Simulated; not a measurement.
# From PBE to G0W0: WS2/WS2 (bilayer of trigonal-prismatic sheets, stacked parallel), part 2 of 2

How far does one-shot GW move the PBE gap of WS2/WS2 (bilayer of trigonal-prismatic sheets, stacked parallel)?

PBE, then G0W0 on it, plane waves, PAW. Known limits of the many-body steps: finite bands, screening cutoff and k mesh; no spin-orbit coupling in G0W0.

So far. Step 2 (Bands along the symmetry lines): Over mesh and path the gap is 1.661 eV, from k = Γ to k = (0.167, 0.167, 0.000). The least direct gap found is 1.908 eV, at k = (0.333, 0.333, 0.000). On the 9×9×1 mesh alone the same run gives 1.747 eV, so that mesh misses an edge of PBE: 1.747 − 1.661 = +0.086 eV. The program's warnings for this run: xc potential rough in thin density.

### Step 4. Spin-orbit coupling

This run has two-component orbitals with spin-orbit coupling.

This step: DFT, PBE with spin-orbit coupling, plane waves, PAW; PAW set soft_1.

File input.yaml:

```yaml
crystal:
  lattice:
    - [3.1569631836, 0.0, 0.0]
    - [-1.5784815918, 2.7340103158, 0.0]
    - [0.0, 0.0, 42.9]
  atoms:
    - { symbol: W, position: [0.3333333333, 0.6666666667, 0.4221039433] }
    - { symbol: S, position: [0.6666666667, 0.3333333333, 0.4588163664] }
    - { symbol: S, position: [0.6666666667, 0.3333333333, 0.385347574] }
    - { symbol: W, position: [0.3333333333, 0.6666666667, 0.5778960567] }
    - { symbol: S, position: [0.6666666667, 0.3333333333, 0.614652426] }
    - { symbol: S, position: [0.6666666667, 0.3333333333, 0.5411836336] }
  periodic: [true, true, false]
kpoints:
  mp_grid: { grid: [9, 9, 1] }
  band_path:
    path:
      - [0.0, 0.0, 0.0]
      - [0.5, 0.0, 0.0]
      - [0.3333333333, 0.3333333333, 0.0]
      - [0.1666666667, 0.1666666667, 0.0]
    npoints: 1
hamiltonian:
  xc: pbe
  pseudopotentials: { kind: paw_fr, paw: { folder: soft_1 } }
scf:
  occupations: { method: fixed }
  n_extra_bands: 12
magnetization:
  noncollinear: true
  spin_orbit: true
output:
  eigenvalues: true
```

Run with:

```console
$ dft run input.yaml --threads 3 --pin off --max-ram 92160MiB --backend cuda --events-out ev --progress --plain --runs-dir out --devices 1 --max-vram 13GiB
```

Numbers of over 12 decimals in the logs are rounded to 6 here.

Log:

```text
[...]
GPUs: using 1 of 1 available (devices: 1).
[...]
non-collinear run that drives no moment, with spin-orbit: no starting moment large enough to seed its density (crystal.atoms[].spin), no starting occupations that ask for one, no magnetisation constraint and no magnetic field, so the semilocal B_xc is pinned to zero
[...]
GPU FFT provider: cuFFT
GPU libraries: cuBLAS 13.8.2, cuFFT 12.4.0, cuSOLVER 12.3.4
Crystal: 6 atoms, lattice volume = 370.277 Å³
Basis set: ecut = 420 eV, 7163 PW (Γ)
Bands: 64, of which v1, the nominal top of the filled ones, is band 52 counted from 1 (51 counted from 0)
Symmetry: 12 space group operations + 12 with time reversal
[...]
k-points: 12 of 81 (time reversal used)
Projection manifold: j_resolved (fully-relativistic pseudo-atomic orbitals)
[...]
GPU buffer pool allocated for 165888 grid points (all kernels)
[...]
SCF iter   1: F=—  HF=-24435.144681 eV  |F-HF|=—  |Δ(HF+E_count)|=         —  Δρ=2.59e-2  dr2=2.88e0  dr2_m=0.00e0 (ungated)  ethr=3.10e-3  |M|=0.00e0 ∫|m|=0.00e0 μB  |m|>n=0.0e0 m-floor=0.0e0 τ_xc=0.0e0  β_m=0.30  ⟨swp⟩=7.4  Hψ=5038  notcnv=0  defer=86
[...]
spin=Noncollinear: Resta preconditioning applied to the charge; magnetization (m_x, m_y, m_z) channels mix plain (no charge-response kernel on spin).
SCF iter   2: F=—  HF=-24434.542255 eV  |F-HF|=—  |Δ(HF+E_count)|=   6.02e-1  Δρ=1.51e-2  dr2=9.60e-1  dr2_m=0.00e0 (ungated)  ethr=3.10e-3  |M|=0.00e0 ∫|m|=0.00e0 μB  |m|>n=0.0e0 m-floor=0.0e0 τ_xc=0.0e0  β_m=0.45  ⟨swp⟩=3.5  Hψ=1498  notcnv=0  defer=85
[...]
SCF iter  11: F=-24434.256940 eV  HF=-24434.256940 eV  |F-HF|=2.49e-8  |Δ(HF+E_count)|=   2.89e-8  Δρ=9.42e-7  dr2=2.70e-8  dr2_m=0.00e0 (ungated)  ethr=1.92e-10  |M|=0.00e0 ∫|m|=0.00e0 μB  |m|>n=0.0e0 m-floor=0.0e0 τ_xc=0.0e0  ⟨swp⟩=20.5  Hψ=4924  notcnv=0
SCF 1 converged in 11 iterations: F = -24434.256940 eV  dr2 = 2.70e-8
[...]
concurrent solve slots: 2 of 3 are kept, ahead of what memory takes: no pass of the eigensolver takes more rounds on 2
[...]
SCF converged after 11 iterations
Magnetization: |M| = 0.0000 μB,  M = (+0.0000, +0.0000, +0.0000) μB
Absolute magnetization: 0.0000 μB (∫|m|)
  site 0: m = (+0.0000, +0.0000, +0.0000) μB, |m| = 0.0000 μB  (R = 0.99 Å)
  site 1: m = (+0.0000, +0.0000, +0.0000) μB, |m| = 0.0000 μB  (R = 0.99 Å)
  site 2: m = (+0.0000, +0.0000, +0.0000) μB, |m| = 0.0000 μB  (R = 0.99 Å)
  site 3: m = (+0.0000, +0.0000, +0.0000) μB, |m| = 0.0000 μB  (R = 0.99 Å)
  site 4: m = (+0.0000, +0.0000, +0.0000) μB, |m| = 0.0000 μB  (R = 0.99 Å)
  site 5: m = (+0.0000, +0.0000, +0.0000) μB, |m| = 0.0000 μB  (R = 0.99 Å)
Free energy (F): -24434.256940 eV
[...]
Internal energy: -24434.256940 eV  (E = F + TS)
E sigma→0 (E₀):  -24434.256940 eV
Fermi energy:    -5.444284 eV
[...]
--- Band table (eV; the first three rows and the last of 12) ---
  k-point 0: bands = [... 48 lower, -5.9702, -5.9702, -5.4793, -5.4793, -2.8350, -2.8350, -2.8150, -2.8150, ... 8 higher]
  k-point 1: bands = [... 48 lower, -6.0376, -6.0376, -5.6559, -5.6559, -3.2095, -3.2095, -3.0714, -3.0714, ... 8 higher]
  k-point 2: bands = [... 48 lower, -6.4667, -6.4667, -6.2940, -6.2940, -3.6402, -3.6402, -3.3226, -3.3226, ... 8 higher]
  k-point 11: bands = [... 48 lower, -5.9074, -5.8688, -5.4963, -5.4443, -3.8033, -3.7920, -3.7627, -3.7588, ... 8 higher]
```

It took 15 s on 1 × NVIDIA H100 80GB HBM3 (shared by 6 runs) with 3 threads of AMD EPYC 7R13 (Zen 3), shared host; peak memory 1 GiB.

Numbers from this step:

| Item | Value |
| --- | --- |
| gap | 1.479 eV |
| valence top at | K |
| conduction bottom at | k = (0.167, 0.167, 0.000) |
| least direct gap | 1.641 eV |
| cell height | 42.9 Å |
| thickness between outer atoms | 9.837 Å |
| ionisation potential (top face) | 5.444 eV |
| electron affinity (top face) | 3.965 eV |

Over mesh and listed points the gap is 1.479 eV, from k = (0.333, 0.333, 0.000) to k = (0.167, 0.167, 0.000). The least direct gap found is 1.641 eV, at k = (0.333, 0.333, 0.000). On the 9×9×1 mesh alone the same run gives 1.568 eV, so that mesh misses an edge of PBE+SOC: 1.568 − 1.479 = +0.089 eV. PBE+SOC against PBE: 1.479 − 1.661 = −0.182 eV. Mesh, set of files and cutoff are the same, but the valence top lies at another k point, so this need not be the shift of one pair of states. The spin-orbit run sees mesh and listed points alone, so its gap is an upper bound: the coupling can move an edge off these points, the more so as this crystal has no centre of inversion, and the change over the zone, its sign included where it is small, is not known.

### Step 5. The runs together

Each gap is the least one over the points named; times are wall times on shared hosts, not benchmarks. A G0W0 time includes the run's own self-consistent start. Runs with listed points see these and the mesh alone, so an edge that moves elsewhere is missed. Rows marked * are further runs, not shown as steps, whose inputs differ from the G0W0 step on the same start in the columns given; solver thresholds can differ too.

| level | mesh | files, cutoff | bands summed, screening | points | gap (eV) | valence top | conduction bottom | least direct gap (eV) | time |
| --- | --- | --- | --- | --- | --- | --- | --- | --- | --- |
| PBE | 9×9×1 | soft_1 PAW, 420 eV | - | mesh and path | 1.661 | Γ | (0.167, 0.167, 0.000) | 1.908 | 18 s |
| PBE+SOC | 9×9×1 | soft_1 PAW, 420 eV | - | mesh and listed points | 1.479 | (0.333, 0.333, 0.000) | (0.167, 0.167, 0.000) | 1.641 | 15 s |
| G0W0@PBE* | 9×9×1 | soft_1 PAW, 420 eV | 271, 44 eV | 10 of 12 irreducible mesh points | 2.355 | Γ | (0.111, 0.222, 0.000) | 2.630 | 44 s |
| G0W0@PBE | 9×9×1 | soft_1 PAW, 420 eV | 627, 80 eV | 10 of 12 irreducible mesh points | 2.391 | Γ | (0.111, 0.222, 0.000) | 2.603 | 3.8 min |

### Step 6. Results

* PBE gap over mesh and path: 1.661 eV, from k = Γ to k = (0.167, 0.167, 0.000)
* G0W0@PBE gap over 10 of 12 irreducible mesh points: 2.391 eV, from k = Γ to k = (0.111, 0.222, 0.000)
* PBE+SOC gap over mesh and listed points: 1.479 eV
* GW settings: 9×9×1 mesh, 601 empty bands, screening to 80 eV, PAW set soft_1 files
* known limits: finite bands, screening cutoff and k mesh; no spin-orbit coupling in G0W0

Over 10 of 12 irreducible mesh points the G0W0 gap is 2.391 eV, from k = Γ to k = (0.111, 0.222, 0.000). The PBE gap of this run on the mesh is 1.747 eV. The two states that bound the G0W0 gap lie that far apart at the start, so the correction of the gap is 2.391 − 1.747 = +0.644 eV. The valence state moves by −5.689 − (−5.505) = −0.184 eV and the conduction state by −3.297 − (−3.759) = +0.462 eV, on the run's own scale; with 271 bands the edge states move by +0.124 and +0.732 eV, so the split between the edges depends on the bands and cutoff. Over mesh and path, PBE puts the conduction bottom at k = (0.167, 0.167, 0.000), where no G0W0 correction was computed. The G0W0 gap over the whole zone is therefore not known from this run; at its settings it can only be equal to or under the 2.391 eV found, and no correction is carried over from another point. For the start itself the gap is 1.661 eV over mesh and path and 1.747 eV on the mesh of the G0W0 run. From 271 bands and 44 eV to 627 bands and 80 eV the gap moves by 2.391 − 2.355 = +0.036 eV; bands and screening cutoff rise together, so their parts are not told apart. Two runs can't test a law of convergence, so the limit is not known. PBE+SOC against PBE: 1.479 − 1.661 = −0.182 eV. Mesh, set of files and cutoff are the same, but the valence top lies at another k point, so this need not be the shift of one pair of states. The spin-orbit run sees mesh and listed points alone, so its gap is an upper bound: the coupling can move an edge off these points, the more so as this crystal has no centre of inversion, and the change over the zone, its sign included where it is small, is not known. What spin-orbit coupling does to the G0W0 levels was not computed, so no sum with the G0W0 gap is formed. The G0W0 runs are scalar-relativistic. No pair of G0W0 runs that differ in the mesh alone is shown (9×9×1 is a supercell whose nearest images lie 28 Å apart), so the error from the mesh is not known here. G0W0 is shown with one set of atomic data (soft_1 PAW), so the error from the files is not known here.

[Paths, hosts, dates, memory and timing lines, banners, echoed tables and standing remarks are left out of the program output.]

[Logs are printed without paths, hosts, clocks, repeated set-up lines and the standing remarks that a program may print on its own settings, such as how far it seeks lower states.]

[Runs of the session that timed out or met a known fault of the program may be left out.]

[Cells called generated may have been cut or substituted from an entry of the Crystallography Open Database or the Materials Project.]

[Hosts, paths, dates, database ids (printed as entryN), source tags and the programs' standing remarks are cut or masked in the printed files.]
